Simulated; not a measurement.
# Field-induced shift of the gap in a 1T-SnS₂/α-Ga₂S₃ bilayer

In a staggered bilayer the two band edges lie in different sheets, so a gate field along the normal moves one against the other. How fast the gap follows decides what gate field a tunnelling device or a tunable infrared detector would need. Here 1T-SnS₂ lies below a ferroelectric α-Ga₂S₃ layer in AA' stacking. The first attempt below contains an error, which a check exposes and which is then corrected.

## From Gauss's law to the gap

Let $z$ point upwards and let $F_0$ be the applied field in the vacuum, positive upwards. Averaged over the plane, the displacement is the same at every height. If $P(z)$ is the polarisation induced by the field, the change of the local field is

$$F(z)=F_0-\frac{P(z)}{\varepsilon_0}.$$

An electron's energy rises by $eF(z)$ per unit height. Between the mid-planes $z_a$ (SnS₂) and $z_b$ (Ga₂S₃), a distance $d$ apart, the upper levels therefore rise against the lower by

$$\Delta U=e\int_{z_a}^{z_b}F(z)\,dz=eF_0d-\frac{e}{\varepsilon_0}\int_{z_a}^{z_b}P(z)\,dz .$$

The first approximation is that each sheet responds linearly and as if it were free. A uniform layer of dipoles makes no field outside itself, so each sheet feels $F_0$ and acquires a dipole $\alpha F_0$ per cell of area $A$. Integrated over a whole sheet,

$$\frac{1}{\varepsilon_0}\int P\,dz=\frac{\alpha F_0}{\varepsilon_0A}=F_0\ell,\qquad \ell=\frac{\alpha}{\varepsilon_0A}.$$

The second approximation is that half of this lies on either side of the mid-plane. Symmetry ensures it for free 1T-SnS₂, but not for the polar Ga₂S₃ layer. The path crosses the upper half of one sheet and the lower half of the other, so

$$\Delta U=eF_0\,d_{eff},\qquad d_{eff}=d-\frac{\ell_a+\ell_b}{2}.$$

The third approximation places each edge state wholly in its sheet, at the mid-plane potential. The conduction edge is in the lower sheet and the valence edge in the upper, so an upward field lifts the valence edge towards the conduction edge and the gap shrinks.

## First attempt

| quantity | symbol | value | unit | origin |
| --- | --- | --- | --- | --- |
| gap of the bilayer without field | $E_g(0)$ | 0.2826 | eV | computed [1] |
| distance between the mid-planes of the sheets | $d$ | 8.124 | Å | computed [1] |
| dipole of a cell per unit field along the normal, free 1T-SnS₂ monolayer, atoms held, small fields | $\alpha_a$ | 0.3076 | e Å²/V | computed [2] |
| area of its cell | $A_a$ | 11.64 | Å² | computed [2] |
| dipole of a cell per unit field along the normal, free alpha-Ga₂S₃ ferroelectric layer monolayer, atoms held, small fields | $\alpha_b$ | 0.4659 | e Å²/V | computed [2] |
| area of its cell | $A_b$ | 11.25 | Å² | computed [2] |
| field in the vacuum (D/ε₀), positive upwards | $F_0$ | −0.1 | V/Å | chosen condition |
| share of the upper sheet in the states just inside the valence edge, from the broadened local density of states | $w_v$ | 1.0 | – | computed [1] |
| the same at the conduction edge | $w_c$ | 0.0050 | – | computed [1] |
| gap of the free 1T-SnS₂ sheet | $E_{g,a}$ | 1.572 | eV | computed [1] |
| gap of the free alpha-Ga₂S₃ ferroelectric layer sheet | $E_{g,b}$ | 1.772 | eV | computed [1] |
| area of the bilayer's cell | $A_s$ | 11.39 | Å² | computed [1] |

[1] Computed: unnamed code, plane-wave DFT, PBE-D3(BJ), built-in PAW.

[2] Computed: unnamed code, plane-wave DFT, PBE-D3(BJ), built-in PAW; response to a field along the normal, atoms held.

Constants: $\varepsilon_0$ = 8.8542×10⁻¹² F/m; $e$ = 1.6022×10⁻¹⁹ C.

Not every layer here is known to exist as a free sheet; the cells were built from a structure type and relaxed.

The vacuum permittivity in units suited to the sheets, with $10^{-10}$ m per Å, is

$$\tilde\varepsilon_0=\frac{8.8542\times10^{-12}}{1.6022\times10^{-19}}\times10^{-10}=0.005526\ e/(\mathrm{V\,Å}).$$

The screening lengths follow:

$$\ell_a=\frac{0.3076}{0.005526\times11.64}=4.782\ \mathrm{Å},$$

$$\ell_b=\frac{0.4659}{0.005526\times11.25}=7.494\ \mathrm{Å}.$$

The screened spacing and the effective permittivity for this shift are

$$d_{eff}=8.124-\frac{4.782+7.494}{2}=1.99\ \mathrm{Å},$$

$$\varepsilon_{eff}=\frac{d}{d_{eff}}=\frac{8.124}{1.99}=4.08.$$

For the slope we need the lever arm between the two edge states. They sit on the mid-planes, 8.124 Å apart, which gives

$$\frac{dE_g}{dF_0}=-8.124\ \mathrm{eV\ per\ V/Å}.$$

At the chosen field of −0.1 V/Å the gap becomes

$$E_g(F_0)=0.2826+(-8.124)\times(-0.1000)=1.10\ \mathrm{eV}.$$

## The check and the repair

With this slope an upward field of roughly 0.03 V/Å would close the gap. Gated bilayers need fields several times larger for a shift of that size. The limiting case points to the fault: a slope equal to the bare spacing belongs to sheets with $\alpha=0$, whereas these have an effective permittivity of about four.

The lever arm was multiplied by the vacuum field as if that field held all the way from one mid-plane to the other. Polarisation cancels most of it inside the sheets, and only the van der Waals gap keeps much of it. The length that belongs in the slope is $d_{eff}$:

$$\frac{dE_g}{dF_0}=-d_{eff}=-1.99\ \mathrm{eV\ per\ V/Å},$$

$$E_g(F_0)=0.2826+(-1.99)\times(-0.1000)=0.482\ \mathrm{eV}.$$

The straight line would close the gap at

$$F_c=\frac{-0.2826}{-1.99}=0.142\ \mathrm{V/Å}.$$

The third approximation can be tested. A state with share $w$ in the upper sheet rises by $w\,eF_0d_{eff}$ against the lower sheet, so the slope becomes

$$\left(\frac{dE_g}{dF_0}\right)'=d_{eff}(w_c-w_v)=1.99\times(0.0050-1.0)=-1.98\ \mathrm{eV\ per\ V/Å}.$$

## Against the full calculation

The reference is a density-functional calculation (PBE-D3(BJ)) of the whole bilayer in the field, with the atoms held.

Computed gap of the bilayer against the field (computed: unnamed code, plane-wave DFT, PBE-D3(BJ), built-in PAW; response to a field along the normal, atoms held):

| F₀ (V/Å) | gap (eV) |
| --- | --- |
| −0.1000 | 0.4810 |
| 0 | 0.2826 |
| 0.1000 | 0.1448 |

The difference quotient over the full range is

$$\frac{0.1448-0.4810}{0.1000-(-0.1000)}=-1.68\ \mathrm{eV\ per\ V/Å}.$$

Taken separately, the two halves of the table give about −2.0 eV per V/Å below zero field and about −1.4 eV per V/Å above it.

| quantity | by hand | reference | unit | hand value less reference |
| --- | --- | --- | --- | --- |
| slope of the gap; reference: difference quotient of the tabulated gaps at -0.1 and 0.1 V/Å | −1.99 | −1.68 (a) | eV per V/Å | −0.310 (−18.5 %) |
| gap at the chosen field | 0.482 | 0.481 (a) | eV | +0.0010 |
| slope weighted by the shares | −1.98 | −1.68 (a) | eV per V/Å | −0.300 (−17.9 %) |

(a) Full calculation, as in [2].

The model's slope is 18.5 % steeper than the quotient over the full range, but that quotient averages two unlike halves. On the widening side the model agrees with the full calculation; the whole miss arises on the closing side. The close match of the gap at −0.1 V/Å tests only the shift, since the zero-field gap was an input.

Spreading of the edge states does not explain the miss: the zero-field shares change the slope by only 0.01 eV per V/Å. Nor does a change of valley. The gap is indirect, with the valence edge between Γ and M and the conduction edge at M, and other valleys could take over. But the smallest of several gaps, each linear in the field, can only fall more steeply as $F_0$ rises, whereas the computed gap falls less steeply.

Charge passing between the sheets has the right sign. Electrons moving from the upper valence edge to the lower conduction edge, with charge $\sigma$ per area, reduce the field between the mid-planes as if $F_0$ were smaller by $\sigma/\varepsilon_0$. At +0.1 V/Å the computed gap lies about 0.06 eV above the straight line. That requires a reduction of about 0.03 V/Å, or roughly two thousandths of an electron per cell. The full calculation shows an excess dipole of the matching sign and size: the dipole induced in the bilayer is about 5 % larger at +0.1 V/Å than at −0.1 V/Å.

The likely source of the transfer is the smearing of the occupations. The zero-field run uses a Fermi–Dirac form with a width of 0.02585 eV, and half the gap at +0.1 V/Å is less than three such widths. With the same smearing in the field, a few per cent of the occupation at the edges would be transferred. This link to the smearing is argued, not tested by a run with a smaller width. Since the computed gap closes more slowly than the line predicts, $F_c$ is too low for this calculation.

## What limits the answer

For a downward field, and for small fields generally, the model moves the gap by about 2 eV per V/Å, a quarter of the unscreened rate. The limiting input is the pair of screening lengths, because $d_{eff}$ is a small difference of larger lengths. Its derivative is $-\tfrac12$ with respect to each $\ell$ and 1 with respect to $d$. Raising both $\ell$ by 3 % lowers the slope's magnitude by about 9 %; an error of 0.1 Å in the spacing changes it by about 5 %. The agreement on the widening side is therefore closer than the model can promise.

In a real device under a steady field the atoms also move, which adds screening, and a strong enough field may reverse the polarisation of the Ga₂S₃ layer. Neither effect is in the model or the reference. The closing field also scales with the zero-field gap, which PBE usually makes too small, so it is less certain than the slope.

Measured cost of this study's runs, whether or not they are used above (PBE-D3(BJ), k-mesh 18×18×1, cutoff 420 eV), on shared hosts:

| run | formula | atoms | hardware | runs | wall time |
| --- | --- | --- | --- | --- | --- |
| SCF, bands and DOS | Ga2SnS5 | 8 | 2 threads of Intel Xeon at 2.50GHz (Skylake/Cascade Lake) | 1 | 2 min |
| SCF and bands | Ga2SnS5 | 8 | 2 threads of Intel Xeon at 2.50GHz (Skylake/Cascade Lake) | 2 | 2.1 min each |
| SCF, bands and DOS | SnS2 | 3 | 2 threads of AMD EPYC 9R45 (Zen 5) | 1 | 3.8 s |
| SCF and bands | SnS2 | 3 | 2 threads of AMD EPYC 9R45 (Zen 5) | 2 | 4.1 s each |
| SCF, bands and DOS | Ga2S3 | 5 | 2 threads of Arm Neoverse V1 | 1 | 27 s |
| SCF and bands | Ga2S3 | 5 | 2 threads of Arm Neoverse V1 | 2 | 28 to 29 s each |
